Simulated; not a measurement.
# Simulated STM of Fe monolayer on Ta(100), started ferromagnetic, part 3 of 3

What would an STM show on Fe monolayer on Ta(100), started ferromagnetic at several biases?

Plane-wave DFT, PBE, built-in PAW (the session's first sound run).

So far, work function, upper face (eV): step 2 (relaxation) 4.22.

## 3. Band densities for the images (continued)

Level of this step: plane-wave DFT, PBE, built-in PAW; Tersoff-Hamann images.

Band density in the ca plane at fractional y = 0.000, with atoms of Ta and Fe within 0.2 Å of it.

Ten steps, logarithmic in the rise over the least value, from '0' (0.00 × 1e-1 Å⁻³) to '9' (9.28 × 1e-1 Å⁻³), each cell a mean:
```
11111343322222344431125896321000000000000000
11122343332223344432123454210000000000000000
11222222333333333332222222110000000000000000
23333222233333332223222221110000000000000000
34444321124443222223333221100000000000000000
44335421123332222223333211100000000000000000
44434321124443222223333211100000000000000000
33433321223443322223333221110000000000000000
22233222233333333322222222110000000000000000
11122333333233344332122333210000000000000000
11112343432223344432124675311000000000000000
11111243311222233431125997321000000000000000
```
Columns run along c (16.0 Å, from fractional 0.31 to 0.95 of the cell), rows up along a (4.7 Å). Atoms in or near the plane, at fractional coordinates: Ta at (0.34, 0.50), Ta at (0.41, 0.00), Ta at (0.47, 0.50), Ta at (0.54, 0.00), Ta at (0.61, 0.50), Fe at (0.65, 0.00).

By hand: a state at energy E under a flat barrier decays with κ = 0.512 √(barrier in eV) Å⁻¹. For the window at +0.1 V the mean barrier is 4.21 − (+0.05) = 4.16 eV, so κ = 1.05 Å⁻¹ for states at the zone centre; the fit gives 1.15 Å⁻¹. It is larger, as for states with momentum along the surface, which decay faster.

Over the biases and setpoints the corrugation runs from 0.011 to 0.23 Å.

## 4. The same run with other settings

A run with a changed input: it repeats the earlier run that gave the images with kpoints.mp_grid.grid from [14, 14, 1] to [3, 3, 1]; its output block differs too.

Contents of input.yaml:

```yaml
crystal:
  lattice:
    - [4.6810468915, 0.0, 0.0]
    - [0.0, 4.6810468915, 0.0]
    - [0.0, 0.0, 25.0530352941]
  atoms:
    - { symbol: Ta, position: [0.0, 0.5, 0.3392802469] }
    - { symbol: Ta, position: [0.5, 0.0, 0.3392802469] }
    - { symbol: Ta, position: [0.0, 0.0, 0.4053401067] }
    - { symbol: Ta, position: [0.5, 0.5, 0.4053401067] }
    - { symbol: Ta, position: [0.0, 0.5, 0.4701189635] }
    - { symbol: Ta, position: [0.5, 0.0, 0.4701189635] }
    - { symbol: Ta, position: [0.0, 0.0, 0.5374168395] }
    - { symbol: Ta, position: [0.5, 0.5, 0.5374168395] }
    - { symbol: Ta, position: [0.0, 0.5, 0.6054706686] }
    - { symbol: Ta, position: [0.5, 0.0, 0.6054706686] }
    - { symbol: Fe, position: [0.0, 0.0, 0.6518866853], spin: 3.0 }
    - { symbol: Fe, position: [0.5, 0.5, 0.6518866853], spin: 3.0 }
magnetization:
  spin_polarized: true
kpoints:
  mp_grid: { grid: [3, 3, 1] }
hamiltonian:
  xc: pbe
scf:
  occupations: { method: fermi_dirac, width: 0.05 }
  convergence: { dr2_threshold: 1.0e-09 }
  n_extra_bands: 25
efield:
  axis: 3
  dipole_correction: true
  ramp_position: 0.97
  ramp_width: 0.06
output:
  band_densities: [{ e_range: [-0.5, 0] }, { e_range: [0, 0.5] }]
  write_potential: true
  write_density: true
  volumetric_format: npy
```

The run is started by

```
> dft run input.yaml --threads 4 --pin off --max-ram 6144MiB --backend cpu --events-out ev --progress --plain --runs-dir out
```

Numbers of over 12 decimals in the logs are rounded to 6 here.

The program printed:

```text
[...]
Crystal: 12 atoms, lattice volume = 548.967 Å³
Basis set: ecut = 420 eV, 10723 PW (Γ)
Bands: 106, of which v1, the nominal top of the filled ones, is band 81 counted from 1 (80 counted from 0)
Symmetry: 16 space group operations
k-points: 3 of 9
[...]
Starting moments: Σ|m| = 6 μB on 2 of 12 sites
[...]
SCF iter   1: F=—  HF=-108284.484394 eV  |F-HF|=—  |Δ(HF+E_count)|=         —  Δρ=2.36e-2 (↑2.36e-2 ↓2.20e-2)  dr2=1.31e2  dr2_m=1.72e-1  M=5.189 μB ∫|m|=6.280 μB  β_m=1.00  ethr=3.10e-3  p=0.000 e·Å  D=1.30e-6 V/Å  ΔV_dip=-0.00 eV  dr2_dipole=1.02e1  V_vac-E_F(+/−)=7.24/7.24 eV  ⟨swp⟩=8.2  Hψ=2872  notcnv=0  defer=7
[...]
SCF iter  18: F=-108276.505485 eV  HF=-108276.505485 eV  |F-HF|=5.09e-10  |Δ(HF+E_count)|=  2.04e-10  Δρ=1.40e-7 (↑6.46e-8 ↓1.40e-7)  dr2=3.75e-10  dr2_m=1.57e-11  M=5.259 μB ∫|m|=6.650 μB  ethr=1.00e-12  p=-0.030 e·Å  D=-9.92e-3 V/Å  ΔV_dip=0.25 eV  dr2_dipole=7.47e-11  V_vac-E_F(+/−)=4.23/3.98 eV  ⟨swp⟩=14.7  Hψ=2711  notcnv=0
SCF 1 converged in 18 iterations: F = -108276.505485 eV  dr2 = 3.75e-10
[...]
SCF converged after 18 iterations
Magnetization: 5.2591 μB (83.6296 up, 78.3704 down)
Absolute magnetization: 6.6538 μB (∫|ρ↑−ρ↓|, with the PAW one-centre terms)
[...]
Per-site moments (μB) at R_I (Å): [(0.048915, 1.182449), (0.048915, 1.182449), (0.00340552, 1.174856), (0.00340552, 1.174856), (0.060118, 1.174856), (0.060118, 1.174856), (0.190589, 1.182975), (0.190589, 1.182975), (-0.166529, 1.078062), (-0.166529, 1.078062), (2.281352, 1.078062), (2.281352, 1.078062)]
Free energy (F): -108276.505485 eV
[...]
Internal energy: -108276.356954 eV  (E = F + TS)
E sigma→0 (E₀):  -108276.431220 eV
Entropy (-TS):   -0.148531 eV (-12.378 meV/atom)
Fermi energy:    4.579195 eV
Dipole field:    D = -0.009914 V/Å  (p = -0.030078 e·Å, saw-weighted, corrected)
Work function:   Φ+ = 4.2262 eV   Φ− = 3.9778 eV
[...]
--- Band table (eV; the first three rows and the last of 6) ---
  k-point 0 ↑: bands = [... 77 lower, 3.7841, 4.3361, 4.3361, 4.3573, 4.9322, 4.9322, 4.9713, 4.9713, ... 21 higher]
  k-point 1 ↑: bands = [... 77 lower, 3.5266, 3.5548, 3.6987, 3.8915, 3.9822, 4.1351, 4.4398, 4.4766, ... 21 higher]
  k-point 2 ↑: bands = [... 77 lower, 3.7836, 4.0507, 4.2049, 4.2804, 4.5389, 4.5560, 4.5777, 4.6322, ... 21 higher]
  k-point 2 ↓: bands = [... 77 lower, 4.5286, 4.6685, 4.6876, 4.8345, 4.8555, 4.8976, 5.0343, 5.1253, ... 21 higher]
--- Band densities, each state counted as filled ---
  window                                       electrons  max residual (eV)  cut levels
  e_range: [-0.5, 0]                 3.888889 + 2.222222             2.4e-6           0
  e_range: [0, 0.5]                  3.555556 + 6.222222             1.1e-5           0
```

The job ended after 18 s (4 threads of Intel Xeon Platinum 8259CL at 2.50GHz (Skylake/Cascade Lake), shared host; peak memory 1.6 GiB; 68 s of CPU time).

| quantity | this run | earlier run | difference |
| --- | --- | --- | --- |
| work function, upper face (eV) | 4.226 | 4.214 | 0.012 |
| work function, lower face (eV) | 3.978 | 3.998 | -0.020 |
| dipole along the normal (e·Å) | -0.03008 | -0.02615 | -0.0039 |
| total moment (μB) | 5.259 | 3.924 | 1.3 |
| decay constant at -0.5 V (Å⁻¹) | 1.137 | 1.121 | 0.016 |
| corrugation at -0.5 V, setpoint from 3 Å (Å) | 0.1399 | 0.08624 | 0.054 |
| corrugation at -0.5 V, setpoint from 3 Å, polarised tip (Å) | 0.1639 | 0.1475 | 0.016 |
| decay constant at +0.5 V (Å⁻¹) | 1.046 | 1.078 | -0.032 |
| corrugation at +0.5 V, setpoint from 3 Å (Å) | 0.1423 | 0.1662 | -0.024 |

What moves beyond 0.01 in its unit (for the dipole 0.5 % and 5e-5 e·Å, for corrugations under 0.1 Å a tenth of their size): total moment (+1.34 μB), dipole along the normal (-0.00393 e·Å), corrugation at -0.5 V, setpoint from 3 Å (+0.0537 Å), decay constant at +0.5 V (-0.0319 Å⁻¹) and corrugation at +0.5 V, setpoint from 3 Å (-0.024 Å), among others.

The change shows in the results, which are not taken further.

## 5. A changed input

An input spoilt on purpose, to show how the run answers: it repeats the earlier run that gave the images with scf.occupations from method: fermi_dirac, width: 0.05 removed, and scf.max_iter set to 75; its output block differs too.

input.yaml: that of step 4 with these lines changed.

```diff
@@ -21,3 +21,3 @@
 kpoints:
-  mp_grid: { grid: [3, 3, 1] }
+  mp_grid: { grid: [14, 14, 1] }
 hamiltonian:
@@ -25,5 +25,5 @@
 scf:
-  occupations: { method: fermi_dirac, width: 0.05 }
   convergence: { dr2_threshold: 1.0e-09 }
   n_extra_bands: 25
+  max_iter: 75
 efield:
```

The program printed:

```text
Error: YAML parse error: `scf.occupations.method` is required: fixed only where the cell keeps a band gap throughout the run, explicit beside scf.occupations.values (under evaluate: without them), else a smearing such as fermi_dirac (scf.occupations.width is optional; its entry in the input reference gives the default)
```

The job ended after 0.03 s (4 threads; peak memory 0.028 GiB).

The input was rejected at the start.

The program's message: “Error: YAML parse error: `scf.occupations.method` is required: fixed only where the cell keeps a band gap throughout the run, explicit beside scf.occupations.values (under evaluate: without them), els …”

The fault put into the input: no occupation method.

## 6. Results

| Property | Result |
| --- | --- |
| work function | 4.21 eV |
| filled states, sample bias -0.1 V, setpoint the mean density at 3 Å | corrugation 0.079 Å, highest over Fe |
| filled states, sample bias -0.1 V, setpoint the mean density at 4.5 Å | corrugation 0.011 Å, highest over Fe |
| filled states, sample bias -0.5 V, setpoint the mean density at 3 Å | corrugation 0.086 Å, highest over Fe |
| filled states, sample bias -0.5 V, setpoint the mean density at 4.5 Å | corrugation 0.015 Å, highest over Fe |
| filled states, sample bias -1 V, setpoint the mean density at 3 Å | corrugation 0.099 Å, highest over Fe |
| filled states, sample bias -1 V, setpoint the mean density at 4.5 Å | corrugation 0.017 Å, highest over Fe |
| empty states, sample bias +0.1 V, setpoint the mean density at 3 Å | corrugation 0.16 Å, highest over Fe |
| empty states, sample bias +0.1 V, setpoint the mean density at 4.5 Å | corrugation 0.043 Å, highest over Fe |
| empty states, sample bias +0.5 V, setpoint the mean density at 3 Å | corrugation 0.17 Å, highest over Fe |
| empty states, sample bias +0.5 V, setpoint the mean density at 4.5 Å | corrugation 0.043 Å, highest over Fe |
| empty states, sample bias +1 V, setpoint the mean density at 3 Å | corrugation 0.23 Å, highest over Fe |
| empty states, sample bias +1 V, setpoint the mean density at 4.5 Å | corrugation 0.065 Å, highest over Fe |

What this shows: The bright spots lie over Fe in the filled states and over Fe in the empty states, with corrugations from 0.011 to 0.23 Å. Between 3 and 5 Å the density falls as exp(−2κz) with κ from 1.04 to 1.15 Å⁻¹, so the current drops by a factor of 8.0 to 10 per ångström. A spin-polarised tip changes the corrugation; over all biases run the largest change is from 0.086 to 0.15 Å. Windows of 0.1 eV or less hold few states of the mesh, so their images are sensitive to sampling. The Tersoff-Hamann model takes an s-wave tip and leaves out forces between tip and sample. The in-plane cell was held at the value typed in, not relaxed. The magnetic order is the one reached from the typed start; other orders were not compared. Spin-orbit coupling is left out, which matters for the bands of elements this heavy.

[Logs are printed without paths, hosts, clocks, repeated set-up lines and the standing remarks that a program may print on its own settings, such as how far it seeks lower states.]

[Hosts, paths, dates, database ids (printed as entryN), source tags and the programs' standing remarks are cut or masked in the printed files.]
